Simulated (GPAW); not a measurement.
# Core-hole calculation of the Zn K edge in zinc-blende (ZnS)₁₋ₓ(ZnSe)ₓ at x = 0.5, part 3 of 3

What does the Zn K edge look like in zinc-blende (ZnS)₁₋ₓ(ZnSe)ₓ at x = 0.5?

GPAW 26.7.0; X-ray absorption from dipole matrix elements to empty bands, plane-wave PAW LDA.

So far. Step 5 (Spectrum with XCH, Zn atom 3): Main maxima below 27 eV (height): 5.0 eV (2.03), 8.8 eV (1.03) and 12.6 eV (1.12). A K edge sees empty p states on the absorber. Step 5 (Spectrum with XCH, Zn atom 3): The total-energy difference is 9673.21 eV. One term is added: -30.82 eV, since the hole is spin-paired here and a spin-polarised one costs that much less in the free atom (computed apart). The photon energy is then 9642.39 eV. The tabulated edge of the element is 9659 eV.

## 7. Spectrum with XCH, S atom 8

The holes are 7.8 Å apart. The excited electron is kept in the cell, where it fills the lowest empty states and screens the hole. After the field has converged, empty bands are computed with the density fixed and the dipole matrix elements are summed.

The absorber has 2 Zn at 2.35 Å and 2 Zn at 2.38 Å (tetrahedral).

File xas.py:

```python
import numpy as np
from ase import Atoms
from ase.parallel import parprint, paropen
from gpaw import GPAW, PW, FermiDirac, Mixer, MixerDif, setup_paths
from gpaw.test import gen
setup_paths.insert(0, '.')
gen('S', name='fch1s', xcname='LDA', corehole=(1, 0, 1), write_xml=True)
from gpaw.mpi import world
world.barrier()

atoms = Atoms('ZnSZnSeZnSeZnSZnSeZnSeZnSZnS',
    cell=[[0, 5.539, 5.539],
     [5.539, 0, 5.539],
     [5.539, 5.539, 0]],
    scaled_positions=[[0.0030066, 0.0041118, 0.0035294],
     [0.1246707, 0.1262452, 0.1244957],
     [0.0073567, 0.9928325, 0.4925987],
     [0.1243928, 0.1264845, 0.6245004],
     [0.9953097, 0.4981514, 0.9974572],
     [0.1247501, 0.6254383, 0.1247121],
     [0.9944229, 0.5081673, 0.5062226],
     [0.1256136, 0.6252987, 0.6255094],
     [0.4929964, 0.9944371, 0.0053587],
     [0.6239632, 0.1260404, 0.1249825],
     [0.5032683, 0.9895148, 0.5040521],
     [0.6258877, 0.1260251, 0.6241186],
     [0.5070879, 0.5077172, 0.9916366],
     [0.6242879, 0.6262691, 0.1240335],
     [0.4969123, 0.5104029, 0.4951444],
     [0.6258185, 0.6249523, 0.6238297]],
    pbc=True)
atoms.calc = calc = GPAW(legacy_gpaw=True, mode=PW(400, force_complex_dtype=True), xc='LDA', setups={7: 'fch1s'},
    kpts={'size': (3, 3, 3), 'gamma': True}, occupations=FermiDirac(0.04),
    charge=-1, mixer=Mixer(0.1, 5, 50), maxiter=150,
    convergence={'density': 0.0001, 'eigenstates': 1e-6}, txt='scf.txt')
energy = atoms.get_potential_energy() + calc.get_reference_energy()
ef = calc.get_fermi_level()
out = dict(energy=energy, fermi=ef, forces=atoms.get_forces().tolist())
parprint(f'all-electron energy {energy:.4f} eV, Fermi level {ef:.4f} eV')
ev = np.array([[calc.get_eigenvalues(k, s) for k in range(len(calc.get_ibz_k_points()))] for s in range(calc.get_number_of_spins())])
out['homo'], out['lumo'], out['counts'] = ev[ev < ef].max(), ev[ev > ef].min(), sorted(set((ev < ef).sum((0, 2)).tolist()))
out['filled'] = (ev[:, 0] < ef).sum(1).tolist()

from ase.units import Ha
from gpaw.xas import dipole_matrix_elements
nb = int(calc.get_number_of_electrons() / 2) + 174
top, nb = nb, nb + 8 + nb // 12
nscf = calc.fixed_density(kpts={'size': (4, 4, 4), 'gamma': True}, nbands=nb,
    convergence={'bands': top, 'eigenstates': 5e-3}, maxiter=60, txt='nscf.txt')
cell = atoms.cell.array
ops = [cell.T @ U.T @ np.linalg.inv(cell.T) for U in nscf.wfs.kd.symmetry.op_scc]
filled = [72]  # bands filled in the ground state, by spin
E = np.arange(-6, 30, 0.1)
fwhm = np.interp(E, [4, 25], [0.9, 3.5])
Y, X, zero, highest = 0, 0, 1e9, 1e9
for spin in range(nscf.get_number_of_spins()):
    wfs = nscf.wfs
    mine = wfs.bd.get_slice()  # this rank's bands
    A = dipole_matrix_elements(wfs.setups[7])
    eps = np.zeros((wfs.kd.nibzkpts, nb))
    d = np.zeros((3, A.shape[1], wfs.kd.nibzkpts, nb), complex)
    for kpt in wfs.kpt_u:
        if kpt.s == spin and 7 in kpt.P_ani:
            eps[kpt.k, mine] = kpt.eps_n * Ha
            d[:, :, kpt.k, mine] = (kpt.weight * wfs.nspins / 2) ** 0.5 * np.inner(A, kpt.P_ani[7])
    world.sum(eps)
    world.sum(d)
    T = np.einsum('amkn,bmkn->abkn', d, d.conj()).real
    T = sum(np.einsum('ai,ijkn,bj->abkn', R, T, R) for R in ops) / len(ops)
    empty = np.ones_like(eps, bool) & (np.arange(nb) >= filled[spin])
    zero, highest = min(zero, eps[empty].min()), min(highest, eps[:, top - 1].min())
    lines = [(eps, T, empty)] if spin == 0 else lines + [(eps, T, empty)]
for eps, T, empty in lines:
    f = np.einsum('aakn->akn', T).reshape(3, -1)
    x = eps.ravel() - zero
    w = np.interp(x, E, fwhm) / 2.35482
    g = np.exp(-0.5 * ((E[:, None] - x) / w) ** 2) / (w * (2 * np.pi) ** 0.5)
    Y = Y + (f * empty.ravel()) @ g.T
    X = X + (f * ~empty.ravel()) @ g.T
out.update(E=E.round(2).tolist(), xas=Y.tolist(), xes=X.tolist(), zero=zero, valid=highest - zero, nk=len(eps), nb=nb)
for i in range(0, len(E), 10):
    parprint(f'{E[i]:7.2f}', *(f'{v:10.3e}' for v in Y[:, i]))
import json
with paropen('out.json', 'w') as f:
    json.dump(out, f)
```

The run is started by

```
> OMP_NUM_THREADS=1 mpirun -n 4 gpaw python xas.py
```

Numbers of over 12 decimals in the logs are rounded to 6 here.

The program printed:

```text
Input parameters:
  charge: -1
  convergence: {density: 0.0001,
                eigenstates: 1e-06}
  kpts: {gamma: True,
         size: (3, 3, 3)}
  maxiter: 150
  mixer: {backend: pulay,
          beta: 0.1,
          method: separate,
          nmaxold: 5,
          weight: 50}
  mode: {ecut: 400.0,
         force_complex_dtype: True,
         name: pw}
  occupations: {fixmagmom: False,
[...]
*p    :     0.277888
*d    :     0.000000
--------------------------------

Diagonalizing with gridspacing h=0.050

state   all-electron     PAW
-------------------------------
3s:      -1.141348    -1.142157
3p:      -0.722112    -0.722797
*d:                   -0.153507
*f:                   -0.016109
-------------------------------
all-electron energy -695257.4080 eV, Fermi level 6.0666 eV
[...]
28.00  2.731e-06  2.808e-06  2.895e-06
  29.00  2.387e-06  2.471e-06  2.553e-06
[key lines of the parts left out:]
Converged after 14 iterations.
Dipole moment: (-24.193545, -26.582545, -24.559050) |e|*Ang
Free energy:    -72.202131
Fermi level: 6.06656
```

Run time: 6.4 min. Hardware: 4 MPI ranks of Arm Neoverse V2, shared host; peak memory 0.8 GiB; 25 min of CPU time.

The S K spectrum, S atom 8, excited-electron core hole (neutral cell) (energy from the bottom of the conduction band, which holds the excited electron; intensity scaled to a mean of 1 over the first 20 eV):

| E (eV) | isotropic | ε ∥ x | ε ∥ y | ε ∥ z |
| --- | --- | --- | --- | --- |
| -2.0 | 0.00 | 0.00 | 0.00 | 0.00 |
| -1.5 | 0.00 | 0.00 | 0.00 | 0.00 |
| -1.0 | 0.00 | 0.00 | 0.00 | 0.00 |
| -0.5 | 0.00 | 0.00 | 0.00 | 0.00 |
| 0.0 | 0.01 | 0.01 | 0.01 | 0.01 |
| 0.5 | 0.10 | 0.10 | 0.10 | 0.10 |
| 1.0 | 0.36 | 0.35 | 0.36 | 0.38 |
| 1.5 | 0.92 | 0.87 | 0.91 | 0.97 |
| 2.0 | 1.50 | 1.39 | 1.49 | 1.60 |
| 2.5 | 1.80 | 1.65 | 1.81 | 1.94 |
| 3.0 | 1.89 | 1.74 | 1.90 | 2.02 |
| 3.5 | 1.56 | 1.49 | 1.56 | 1.63 |
| 4.0 | 1.66 | 1.62 | 1.64 | 1.71 |
| 4.5 | 1.55 | 1.51 | 1.53 | 1.60 |
| 5.0 | 1.10 | 1.08 | 1.11 | 1.11 |
| 5.5 | 1.28 | 1.25 | 1.27 | 1.31 |
| 6.0 | 1.62 | 1.51 | 1.62 | 1.75 |
| 6.5 | 1.76 | 1.72 | 1.81 | 1.76 |
| 7.0 | 1.57 | 1.76 | 1.60 | 1.35 |
| 7.5 | 1.17 | 1.34 | 1.14 | 1.02 |
| 8.0 | 0.91 | 0.95 | 0.87 | 0.90 |
| 8.5 | 0.91 | 0.92 | 0.89 | 0.92 |
| 9.0 | 0.97 | 0.99 | 0.97 | 0.96 |
| 9.5 | 0.87 | 0.89 | 0.88 | 0.84 |
| 10.0 | 0.65 | 0.67 | 0.66 | 0.63 |
| 10.5 | 0.49 | 0.50 | 0.50 | 0.48 |
| 11.0 | 0.45 | 0.45 | 0.46 | 0.46 |
| 11.5 | 0.52 | 0.49 | 0.52 | 0.54 |
| 12.0 | 0.63 | 0.60 | 0.64 | 0.67 |
| 12.5 | 0.75 | 0.71 | 0.76 | 0.80 |
| 13.0 | 0.87 | 0.81 | 0.87 | 0.93 |
| 13.5 | 0.97 | 0.92 | 0.97 | 1.04 |
| 14.0 | 1.04 | 1.00 | 1.04 | 1.09 |
| 14.5 | 1.07 | 1.04 | 1.06 | 1.10 |
| 15.0 | 1.04 | 1.01 | 1.04 | 1.08 |
| 15.5 | 0.99 | 0.95 | 1.00 | 1.03 |
| 16.0 | 0.94 | 0.90 | 0.95 | 0.98 |
| 16.5 | 0.89 | 0.85 | 0.90 | 0.91 |
| 17.0 | 0.84 | 0.82 | 0.85 | 0.85 |
| 17.5 | 0.80 | 0.80 | 0.81 | 0.79 |
| 18.0 | 0.77 | 0.79 | 0.77 | 0.74 |
| 18.5 | 0.75 | 0.79 | 0.75 | 0.71 |
| 19.0 | 0.75 | 0.80 | 0.75 | 0.70 |
| 19.5 | 0.76 | 0.82 | 0.76 | 0.69 |
| 20.0 | 0.77 | 0.84 | 0.77 | 0.71 |
| 20.5 | 0.79 | 0.86 | 0.79 | 0.73 |
| 21.0 | 0.81 | 0.86 | 0.80 | 0.75 |
| 21.5 | 0.81 | 0.86 | 0.81 | 0.77 |
| 22.0 | 0.80 | 0.84 | 0.80 | 0.77 |
| 22.5 | 0.79 | 0.82 | 0.79 | 0.77 |
| 23.0 | 0.77 | 0.79 | 0.78 | 0.76 |
| 23.5 | 0.77 | 0.78 | 0.77 | 0.75 |
| 24.0 | 0.77 | 0.78 | 0.77 | 0.76 |
| 24.5 | 0.80 | 0.80 | 0.80 | 0.80 |
| 25.0 | 0.85 | 0.85 | 0.85 | 0.85 |
| 25.5 | 0.92 | 0.91 | 0.92 | 0.92 |
| 26.0 | 0.99 | 0.98 | 0.99 | 1.00 |
| 26.5 | 1.05 | 1.03 | 1.05 | 1.07 |
| 27.0 | 1.08 | 1.06 | 1.08 | 1.11 |
| 27.5 | 1.09 | 1.06 | 1.08 | 1.12 |
| 28.0 | 1.06 | 1.03 | 1.06 | 1.09 |

Main maxima below 24 eV (height): 2.9 eV (1.89), 4.2 eV (1.73), 6.5 eV (1.76), 9.0 eV (0.97), 14.5 eV (1.07) and 21.5 eV (0.81). 

The total-energy difference is 2475.06 eV. One term is added: -16.82 eV, since the hole is spin-paired here and a spin-polarised one costs that much less in the free atom (computed apart). The photon energy is then 2458.24 eV. The functional leaves an error in such absolute values: in the free atom LDA prices this hole 9.1 eV below PBE (computed apart), and PBE is itself good to a few eV.

## 8. What came out

```yaml
absorber_and_edge: Zn K, atom 3 of the ground-state input (counted from 1)
surroundings: 2 S at 2.35 Å and 2 Se at 2.44 Å (distorted tetrahedral)
highest_intensity_below_24_ev: 5.0 eV above the zero, height 2.03
photon_energy_of_the_zero_with_the_added_terms: 9642.4 eV (raw 9673.2 eV; LDA puts this hole about 19 eV below PBE, itself good to a few eV)
```

The Zn K edge of atom 3, with 2 S at 2.35 Å and 2 Se at 2.44 Å (distorted tetrahedral), has its highest intensity of the first 24 eV at 5.0 eV above the zero, near 9647 eV in photon energy (LDA puts this hole about 19 eV below PBE, itself good to a few eV), 2.0 times the mean level of the first 20 eV (Gaussian full width 1.67 eV up to 4 eV, rising linearly to 3.5 eV at 25 eV). The script folds with a Gaussian, whereas the core hole's own line is a Lorentzian, so the onset is too steep and the first peak too high.

[Banner, clock and machine lines of the logs are left out without a mark of their own.]

[Logs are printed without paths, hosts, clocks, repeated set-up lines and the standing remarks that a program may print on its own settings, such as how far it seeks lower states.]

[Hosts, paths, dates, database ids (printed as entryN), source tags and the programs' standing remarks are cut or masked in the printed files.]

[Lists of maxima count a maximum above −3 eV only where it reaches 4 % of the highest in the window and stands out from its surroundings by 2 % of it (1.5 % where it reaches 55 %); shoulders and weaker maxima are passed over, and of the rest the first, up to two pre-edge ones and the few strongest are named.]
